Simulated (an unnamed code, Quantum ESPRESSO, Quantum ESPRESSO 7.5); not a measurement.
**Charging 1T-TaS2, 1 layer**

Wanted: the capacitance of 1T-TaS2, 1 layer by the effective screening medium.

Main program and level: Quantum ESPRESSO 7.5; plane-wave DFT, PBEsol, GBRV ultrasoft pseudopotentials (geometry by the unnamed code with PAW datasets; geometry under PBE).

**1. The structure**

The cell holds 3 atoms: 2 S and 1 Ta. Cell: a = 3.340 Å, b = 3.340 Å, c = 19.488 Å, α = 90.0°, β = 90.0°, γ = 120.0°. It derives from TaS2. Vacuum lies along c.

This run has no spin polarisation although its electron count is odd. A spin-polarised state was not tried and may lie lower.

**2. Geometry from the unnamed code**

The geometry comes first, from a plane-wave PAW code, so that the later runs on this slab share one structure.

The input, input.yaml:

```yaml
crystal:
  lattice:
    - [3.34, 0.0, 0.0]
    - [-1.67, 2.8925248486, 0.0]
    - [0.0, 0.0, 19.4879602444]
  atoms:
    - { symbol: S, position: [0.6666666667, 0.3333333333, 0.4105098686] }
    - { symbol: Ta, position: [0.0, 0.0, 0.5] }
    - { symbol: S, position: [0.3333333333, 0.6666666667, 0.5894901314] }
kpoints:
  mp_grid: { grid: [12, 12, 1] }
hamiltonian:
  xc: pbe
scf:
  occupations: { method: fermi_dirac, width: 0.05 }
  convergence: { dr2_threshold: 1.0e-08 }
efield:
  axis: 3
  dipole_correction: true
  ramp_position: 0.97
  ramp_width: 0.04
relax:
  f_tol: 0.01
  cell: { fix: [c, alpha, beta] }
output:
  write_potential: true
  write_density: true
  volumetric_format: npy
```

Command:

```console
$ dft run input.yaml --threads 4 --pin off --max-ram 8192MiB --backend cpu --events-out ev --progress --plain --runs-dir out
```

Numbers of over 12 decimals in the logs are rounded to 6 here.

The log of the run:

```text
Warning: relax.cell: scf.convergence.dr2_threshold = 1e-8 eV is looser than the 3e-10 eV advised for a relaxation that steers and ends on the stress (1e-10 eV for each atom of the cell: 3). What an SCF threshold leaves in a stress goes as its square root, and in the free energy as the threshold itself, and one threshold admits the most on a small cell: [figures from the program's tests cut] Set scf.convergence.dr2_threshold to 3e-10 eV or tighter. The threshold is an SCF's pass mark: one that does not reach it within its budget of iterations ends unconverged, or closes short of it on a stop that the run arms, and scf.convergence.dr2_threshold's page says what that costs each kind of run
Engine: dft, aarch64-unknown-linux-gnu
Pseudopotentials: kind: paw
Pseudopotential: S, paw, valence charge 6, recommended cutoff 420 eV (normal), S.paw
Pseudopotential: Ta, paw, valence charge 13, recommended cutoff 420 eV (normal), Ta.paw
Functional definition: PBE
  parameter kappa = 0.804
  parameter beta = 0.066725
  exchange = pbe_x(kappa = kappa, mu = beta*pi^2/3)
  correlation = pbe_c(beta = beta)
Crystal: 3 atoms, lattice volume = 188.274 Å³
Basis set: ecut = 420 eV, 3737 PW (Γ), exchange–correlation on 48×48×270 points (8 copies of the dense FFT grid, shifted against one another)
Bands: 17, of which v1, the nominal top of the filled ones, is band 13 counted from 1 (12 counted from 0)
Symmetry: 6 space group operations
k-points: 19 of 144 (time reversal used)
Non-local potential: S, projectors of the file, l = 0: 2, l = 1: 2, l = 2: 2
Non-local potential: Ta, projectors of the file, l = 0: 3, l = 1: 2, l = 2: 2, l = 3: 1
PAW form: soft (Blöchl's): semilocal exchange-correlation on the pseudo side does not see the compensation charge
PAW one-centre angular grid: S, 110 points (default); XC on 64 Gauss nodes
PAW one-centre angular grid: Ta, 590 points (default); XC on 64 Gauss nodes
Initial density: superposition of atomic densities (neutral atoms: chi_scale 0, normalization atom), corrected by the library's trained network
Initial wavefunctions: pseudopotential atomic-orbital guess
Functional: x = pbe(κ = 0.804, μ = 0.219515), c = pbe(β = 0.066725)
SCF iter   1: F=—  HF=-11738.960148 eV  |F-HF|=—  |Δ(HF+E_count)|=         —  Δρ=1.90e-3  dr2=1.55e-2  ethr=1.77e-3  p=0.000 e·Å  D=3.48e-4 V/Å  ΔV_dip=-0.01 eV  dr2_dipole=9.43e-7  V_vac-E_F(+/−)=5.46/5.47 eV  ⟨swp⟩=8.8  Hψ=2108  notcnv=0
efield: sawtooth ramp at fractional position 0.9700 (set: `efield.ramp_position`, or a place that a band, a saddle search or an elastic batch's reference lends), width 0.0400; the density the first Hamiltonian is built on has a dipole p = 0.000 e·Å; the dipole correction subtracts the counter field D = 3.48e-4 V/Å, which shifts the + side's vacuum level by -0.01 eV against the − side's; the planar-averaged density in the ramp window peaks in size at 3.9e-5 e/Å³
preconditioner: auto → LDOS  [metal: Δε(μ)=0.107 eV  Ē_g=7.992 eV  σ=0.050 eV  W_gap=0.45  n_scr=12 (ndim 8)  ℏωp=11.2 eV  f_vac=0.638  D(μ)=2.18/eV (n_scr^D=8)  β→1.0]
SCF iter   2: F=—  HF=-11738.963175 eV  |F-HF|=—  |Δ(HF+E_count)|=   3.03e-3  Δρ=1.16e-3  dr2=5.59e-3  ethr=6.19e-5  p=0.000 e·Å  D=2.24e-5 V/Å  ΔV_dip=-0.00 eV  dr2_dipole=9.97e-9  V_vac-E_F(+/−)=5.36/5.36 eV  ⟨swp⟩=2.6  Hψ=774  notcnv=0
SCF iter   3: F=—  HF=-11738.962667 eV  |F-HF|=—  |Δ(HF+E_count)|=   5.08e-4  Δρ=1.92e-4  dr2=6.63e-5  ethr=2.24e-5  p=0.000 e·Å  D=3.27e-5 V/Å  ΔV_dip=-0.00 eV  dr2_dipole=1.51e-8  V_vac-E_F(+/−)=5.35/5.35 eV  ⟨swp⟩=2.2  Hψ=448  notcnv=0
SCF iter   4: F=—  HF=-11738.962627 eV  |F-HF|=—  |Δ(HF+E_count)|=   3.99e-5  Δρ=3.82e-5  dr2=3.89e-6  ethr=2.65e-7  p=0.000 e·Å  D=2.31e-6 V/Å  ΔV_dip=-0.00 eV  dr2_dipole=3.56e-10  V_vac-E_F(+/−)=5.33/5.33 eV  ⟨swp⟩=2.4  Hψ=580  notcnv=0
SCF iter   5: F=—  HF=-11738.962596 eV  |F-HF|=—  |Δ(HF+E_count)|=   3.10e-5  Δρ=1.14e-5  dr2=2.48e-7  ethr=1.56e-8  p=-0.000 e·Å  D=-1.55e-6 V/Å  ΔV_dip=0.00 eV  dr2_dipole=3.11e-11  V_vac-E_F(+/−)=5.33/5.33 eV  ⟨swp⟩=2.0  Hψ=498  notcnv=0
SCF iter   6: F=—  HF=-11738.962596 eV  |F-HF|=—  |Δ(HF+E_count)|=   1.12e-7  Δρ=3.95e-6  dr2=3.71e-8  ethr=9.93e-10  p=-0.000 e·Å  D=-2.08e-6 V/Å  ΔV_dip=0.00 eV  dr2_dipole=6.96e-12  V_vac-E_F(+/−)=5.33/5.33 eV  ⟨swp⟩=2.4  Hψ=549  notcnv=0
SCF iter   7: F=-11738.962596 eV  HF=-11738.962596 eV  |F-HF|=6.64e-9  |Δ(HF+E_count)|=   1.37e-8  Δρ=1.14e-6  dr2=6.02e-9  ethr=4.00e-11  p=-0.000 e·Å  D=-2.52e-6 V/Å  ΔV_dip=0.00 eV  dr2_dipole=4.89e-13  V_vac-E_F(+/−)=5.33/5.33 eV  ⟨swp⟩=10.1  Hψ=2187  notcnv=0
SCF 1 converged in 7 iterations: F = -11738.962596 eV  dr2 = 6.02e-9
  greatest PAW one-centre occupation: 0.999 electrons in one spin orbital (limit 2), on the Ta atom at site 1 (counted from 0), in its partial waves of l = 0
relax step   1: F+E_penalty+E_count = -11738.96259597 eV  Δ(F+E_penalty+E_count) = +0.000e0 eV  max|allowed force component| = 2.494e0 eV/Å  Δτ_max = 0.0000 Å  P = -3.805 GPa  Ω = 188.274 Å³  fix = [c, alpha, beta]  reactions: c -7.403 GPa  (7 SCF iters, accepted)
Crystal: 3 atoms, lattice volume = 187.660 Å³
Basis set: ecut = 420 eV, 3713 PW (Γ), exchange–correlation on 48×48×270 points (8 copies of the dense FFT grid, shifted against one another)
Initial density: handed on by an earlier stage of this run
Initial wavefunctions: those handed on with the density
iter 1 solved again at ethr=1.08e-3 eV; its pass at ethr=3.10e-3 eV (dr2=2.70e-1 eV) is discarded
SCF iter   1: F=—  HF=-11739.540831 eV  |F-HF|=—  |Δ(HF+E_count)|=         —  Δρ=7.60e-3  dr2=3.23e-1  ethr=1.08e-3  p=-0.000 e·Å  D=-2.51e-6 V/Å  ΔV_dip=0.00 eV  dr2_dipole=6.56e-14  V_vac-E_F(+/−)=5.32/5.32 eV  ⟨swp⟩=1.0  Hψ=2490  notcnv=0
efield: sawtooth ramp at fractional position 0.9700 (set: `efield.ramp_position`, or a place that a band, a saddle search or an elastic batch's reference lends), width 0.0400; the density the first Hamiltonian is built on has a dipole p = -0.000 e·Å; the dipole correction subtracts the counter field D = -2.51e-6 V/Å, which shifts the + side's vacuum level by +0.00 eV against the − side's; the planar-averaged density in the ramp window peaks in size at 2.8e-6 e/Å³
preconditioner: auto → LDOS  [metal: Δε(μ)=0.073 eV  Ē_g=8.624 eV  σ=0.050 eV  W_gap=0.33  n_scr=12 (ndim 8)  ℏωp=11.2 eV  f_vac=0.662  D(μ)=1.56/eV (n_scr^D=6)  β→1.0]
[...]
SCF iter   2: F=—  HF=-11739.500012 eV  |F-HF|=—  |Δ(HF+E_count)|=   1.59e-3  Δρ=8.45e-4  dr2=3.26e-3  ethr=5.14e-5  p=-0.000 e·Å  D=-8.86e-6 V/Å  ΔV_dip=0.00 eV  dr2_dipole=2.77e-11  V_vac-E_F(+/−)=5.07/5.07 eV  ⟨swp⟩=2.0  Hψ=530  notcnv=0
SCF iter   3: F=—  HF=-11739.499383 eV  |F-HF|=—  |Δ(HF+E_count)|=   6.29e-4  Δρ=2.01e-4  dr2=1.44e-4  ethr=1.31e-5  p=-0.000 e·Å  D=-2.34e-6 V/Å  ΔV_dip=0.00 eV  dr2_dipole=1.93e-11  V_vac-E_F(+/−)=5.03/5.03 eV  ⟨swp⟩=2.0  Hψ=469  notcnv=0
SCF iter   4: F=—  HF=-11739.499367 eV  |F-HF|=—  |Δ(HF+E_count)|=   1.57e-5  Δρ=5.58e-5  dr2=1.07e-5  ethr=5.76e-7  p=-0.000 e·Å  D=-2.84e-6 V/Å  ΔV_dip=0.00 eV  dr2_dipole=4.29e-13  V_vac-E_F(+/−)=5.04/5.04 eV  ⟨swp⟩=2.1  Hψ=471  notcnv=0
SCF iter   5: F=—  HF=-11739.499365 eV  |F-HF|=—  |Δ(HF+E_count)|=   1.53e-6  Δρ=1.41e-5  dr2=3.73e-7  ethr=4.28e-8  p=-0.000 e·Å  D=-2.47e-6 V/Å  ΔV_dip=0.00 eV  dr2_dipole=4.98e-13  V_vac-E_F(+/−)=5.04/5.04 eV  ⟨swp⟩=2.3  Hψ=472  notcnv=0
SCF iter   6: F=—  HF=-11739.499330 eV  |F-HF|=—  |Δ(HF+E_count)|=   3.50e-5  Δρ=2.79e-6  dr2=8.85e-9  ethr=4.00e-11  p=-0.000 e·Å  D=-2.79e-6 V/Å  ΔV_dip=0.00 eV  dr2_dipole=1.00e-13  V_vac-E_F(+/−)=5.05/5.05 eV  ⟨swp⟩=9.4  Hψ=2651  notcnv=0
SCF iter   7: F=-11739.499330 eV  HF=-11739.499330 eV  |F-HF|=2.21e-9  |Δ(HF+E_count)|=   7.41e-8  Δρ=3.14e-7  dr2=1.59e-10  ethr=3.54e-11  p=-0.000 e·Å  D=-2.55e-6 V/Å  ΔV_dip=0.00 eV  dr2_dipole=4.78e-14  V_vac-E_F(+/−)=5.05/5.04 eV  ⟨swp⟩=6.9  Hψ=2128  notcnv=0
SCF 3 converged in 7 iterations: F = -11739.499330 eV  dr2 = 1.59e-10
relax step   3: F+E_penalty+E_count = -11739.49933034 eV  Δ(F+E_penalty+E_count) = -1.404e-2 eV  max|allowed force component| = 5.285e-2 eV/Å  Δτ_max = 0.0123 Å  P = -0.159 GPa  Ω = 193.582 Å³  energy of the carried Pulay correction = -2.230e-4 eV  fix = [c, alpha, beta]  reactions: c -0.136 GPa  (7 SCF iters, accepted)
[...]
relax step   4: F+E_penalty+E_count = -11739.49976734 eV  Δ(F+E_penalty+E_count) = -4.370e-4 eV  max|allowed force component| = 3.890e-3 eV/Å  Δτ_max = 0.0013 Å  P = +0.000 GPa  Ω = 192.947 Å³  energy of the carried Pulay correction = -1.966e-4 eV  fix = [c, alpha, beta]  reactions: c +0.008 GPa  (5 SCF iters, accepted)
Initial wavefunctions: pseudopotential atomic-orbital guess (no wavefunctions were taken with the density)
iter 1 solved again at ethr=2.30e-7 eV; its pass at ethr=3.10e-3 eV (dr2=5.76e-5 eV) is discarded
SCF iter   1: F=—  HF=-11739.499050 eV  |F-HF|=—  |Δ(HF+E_count)|=         —  Δρ=8.73e-5  dr2=3.67e-7  ethr=2.30e-7  p=-0.000 e·Å  D=-2.70e-6 V/Å  ΔV_dip=0.00 eV  dr2_dipole=1.59e-14  V_vac-E_F(+/−)=5.04/5.04 eV  ⟨swp⟩=4.1  Hψ=3262  notcnv=0
efield: sawtooth ramp at fractional position 0.9700 (set: `efield.ramp_position`, or a place that a band, a saddle search or an elastic batch's reference lends), width 0.0400; the density the first Hamiltonian is built on has a dipole p = -0.000 e·Å; the dipole correction subtracts the counter field D = -2.70e-6 V/Å, which shifts the + side's vacuum level by +0.00 eV against the − side's; the planar-averaged density in the ramp window peaks in size at 2.6e-6 e/Å³
preconditioner: auto → LDOS  [metal: Δε(μ)=0.066 eV  Ē_g=8.614 eV  σ=0.050 eV  W_gap=0.29  n_scr=12 (ndim 8)  ℏωp=11.0 eV  f_vac=0.661  D(μ)=1.70/eV (n_scr^D=6)  β→1.0]
SCF iter   2: F=—  HF=-11739.500009 eV  |F-HF|=—  |Δ(HF+E_count)|=   9.58e-4  Δρ=1.78e-6  dr2=1.12e-8  ethr=1.47e-9  p=-0.000 e·Å  D=-2.56e-6 V/Å  ΔV_dip=0.00 eV  dr2_dipole=7.59e-14  V_vac-E_F(+/−)=5.04/5.04 eV  ⟨swp⟩=3.7  Hψ=733  notcnv=0
SCF iter   3: F=-11739.500009 eV  HF=-11739.500009 eV  |F-HF|=1.36e-8  |Δ(HF+E_count)|=   6.26e-9  Δρ=1.11e-6  dr2=4.34e-9  ethr=4.00e-11  p=-0.000 e·Å  D=-2.74e-6 V/Å  ΔV_dip=0.00 eV  dr2_dipole=5.71e-14  V_vac-E_F(+/−)=5.04/5.04 eV  ⟨swp⟩=13.7  Hψ=2691  notcnv=0
SCF 5 converged in 3 iterations: F = -11739.500009 eV  dr2 = 4.34e-9
relax step   5: F+E_penalty+E_count = -11739.50000877 eV  Δ(F+E_penalty+E_count) = -2.414e-4 eV  max|allowed force component| = 3.807e-3 eV/Å  Δτ_max = 0.0000 Å  P = +0.003 GPa  Ω = 192.947 Å³  fix = [c, alpha, beta]  reactions: c +0.010 GPa  stress off target by 6.48e-4 GPa on what of the cell is left free  SCF on the basis re-selected at this cell (its energy is not comparable with the rows above)  (3 SCF iters)
basis re-selected at this cell: Δ(F+E_penalty+E_count) = -2.414e-4 eV, ΔP = +0.002 GPa vs the last step (what re-selecting the basis moved, of the pressure what is left beyond the Pulay correction that the steps carried, after the strain that the cell walked since its last selection, with what the two solves' SCF thresholds leave and, on support functions, any second-order correction that the steps lacked; it is no m [...]
WARN: The input density's exchange-correlation potential varies sharply where the density is thin. Do not read a vacuum level from v_tot or v_xc, or from such a field of the output density. On a cell that repeats whose density bears no net charge and no dipole along the vacuum's axis use v_es (v_loc + v_h of the components); under efield.dipole_correction with no amplitude use v_es + v_field, which holds any external [...]
SCF converged after 3 iterations
Free energy (F): -11739.500009 eV
Harris-Foulkes:  -11739.500009 eV  (|F-HF|=1.36e-8)
Internal energy: -11739.486289 eV  (E = F + TS)
E sigma→0 (E₀):  -11739.493149 eV
Entropy (-TS):   -0.013720 eV (-4.573 meV/atom)
Fermi energy:    -0.374161 eV
Dipole field:    D = -0.000002 V/Å  (p = -0.000003 e·Å, saw-weighted, corrected)
Work function:   Φ+ = 5.0402 eV   Φ− = 5.0402 eV
Levels:          The Fermi level and band energies are counted from a zero that moves with the ramp; work functions are not
--- Per-component energies (eV) ---
  E_band       = -460.949638
  E_kinetic    = 578.685509
  E_local      = -12519.186822  (includes V_loc(G=0)·N_el)
  E_nonlocal   = 70.898856
  E_hartree    = 5955.098564
  E_xc         = -412.627713
  E_vxc        = -378.801633  (∫ρ·V_xc dr)
  E_paw        = -9597.037632  (= ΣΔE_a)
  E_vpaw       = -122.739330  (= ΣTr[D̂ρ^β])
  E_aug_tail   = 0.000147  (compensation charges beyond the density's cutoff)
  E_efield     = 0.000000  (sawtooth field / dipole correction)
  E_vefield    = 0.000012  (∫n·V_field dr)
  E_ewald      = 4184.682801
  E_smearing   = -0.013720  (= −TS)
  E_closure    = -0.000000  (closes the sum)
  Σ components = -11739.500009   (vs F -11739.500009, Δ=0.00e0)
--- Forces (eV/Å), atoms counted from 1 ---
  atom   1  S      0.00000000    -0.00000000    -0.00380724
  atom   2  Ta     0.00000000     0.00000000     0.00000016
  atom   3  S      0.00000000     0.00000000     0.00380646
  max |Σ_I F_I| component: 6.15e-7 eV/Å
--- Stress (GPa, compression-positive) ---
       -0.000648       0.000000       0.000000
        0.000000      -0.000648       0.000000
        0.000000       0.000000       0.009721
  P = ⅓ Tr σ = 0.0028 GPa (0.028 kbar)
--- Band table (eV; the first three rows and the last of 19) ---
  k-point 0: bands = [... 9 lower, -3.0099, -1.2032, -1.2032, -0.3049, -0.3049, 0.0211, 3.5428, 3.5428]
  k-point 1: bands = [... 9 lower, -2.7480, -1.9829, -1.5939, -0.2570, 0.1136, 0.3108, 3.2022, 3.5096]
  k-point 2: bands = [... 9 lower, -3.2735, -2.4504, -2.1117, -0.5086, 0.7084, 0.7876, 2.8510, 3.5012]
  k-point 18: bands = [... 9 lower, -3.9972, -3.9972, -3.8295, 0.9270, 1.2160, 1.2160, 3.9138, 3.9138]
--- Relaxed structure (4 steps of the walk, 4 accepted, 1 SCFs on fresh bases) ---
  F+E_penalty+E_count = -11739.50000877 eV   max|allowed force component| = 3.807e-3 eV/Å   (the final SCF, on the basis selected at the relaxed cell)
  cell:  # Å, volume = 192.9468 Å³
    - [3.381196, 0.0, 0]
    - [-1.690598, 2.928201, 0]
    - [0, 0, 19.4879602444]
  atoms:
    - { symbol: S, position: [0.666667, 0.333333, 0.421467] }
    - { symbol: Ta, position: [0, 0.0, 0.500000] }
    - { symbol: S, position: [0.333333, 0.666667, 0.578533] }
```

Wall time 7.9 s (4 threads of Arm Neoverse V1, shared host); peak memory 0.46 GiB.

Relaxation path:

| step | energy less that of the first step (eV) | largest force component (eV/Å) | pressure (GPa) | volume (Å³) |
| --- | --- | --- | --- | --- |
| 1 | 0.0000 | 2.4940 | -3.81 | 188.27 |
| 2 | -0.5227 | 0.1066 | 0.77 | 187.66 |
| 3 | -0.5367 | 0.0528 | -0.16 | 193.58 |
| 4 | -0.5372 | 0.0039 | 0.00 | 192.95 |
| 5* | -0.5374 | 0.0038 | 0.00 | 192.95 |

Relaxation steps marked * repeat the geometry before them on a plane-wave basis chosen anew for their cell, so energy and pressure can jump there.

Forces are held to the 6 operations that the run works with; a distortion that breaks them can't arise in this run.

| cell as run | before | after | change |
| --- | --- | --- | --- |
| a (Å) | 3.340 | 3.381 | +1.2 % |
| b (Å) | 3.340 | 3.381 | +1.2 % |

The atoms that moved most (Å, along periodic axes as changes of fractional coordinates times the final cell, across vacuum about the mean position):

| atom | dx | dy | dz | length |
| --- | --- | --- | --- | --- |
| S3 | 0.000 | 0.000 | -0.214 | 0.214 |
| S1 | 0.000 | 0.000 | 0.214 | 0.214 |

Final coordinates:

```cif
data_structure
_symmetry_space_group_name_H-M 'P 1'
_symmetry_Int_Tables_number 1
_cell_length_a 3.3812
_cell_length_b 3.3812
_cell_length_c 19.4880
_cell_angle_alpha 90.000
_cell_angle_beta 90.000
_cell_angle_gamma 120.000
_cell_volume 192.95
loop_
_atom_site_label
_atom_site_type_symbol
_atom_site_fract_x
_atom_site_fract_y
_atom_site_fract_z
_atom_site_occupancy
S1 S 0.66667 0.33333 0.42147 1
Ta2 Ta 0.00000 0.00000 0.50000 1
S3 S 0.33333 0.66667 0.57853 1
```

Numbers from this step:

```
free energy                     : -11739.5000 eV
energy at zero smearing         : -11739.4931 eV
smearing term TS                : 0.01372 eV
Fermi energy                    : -0.3742 eV
symmetry operations             : 6
work function of the upper face : 5.040 eV
work function of the lower face : 5.040 eV
dipole along the normal         : -2.57e-6 e·Å
```

[end of part 1 of 4]

[Logs are printed without paths, hosts, clocks, repeated set-up lines and the standing remarks that a program may print on its own settings, such as how far it seeks lower states.]

[Hosts, paths, dates, database ids (printed as entryN), source tags and the programs' standing remarks are cut or masked in the printed files.]

[Maps of the electrostatic potential energy from the unnamed code leave out the sawtooth potential of an applied field or a dipole correction, so their vacuum need not be flat; planar profiles and work functions include it.]
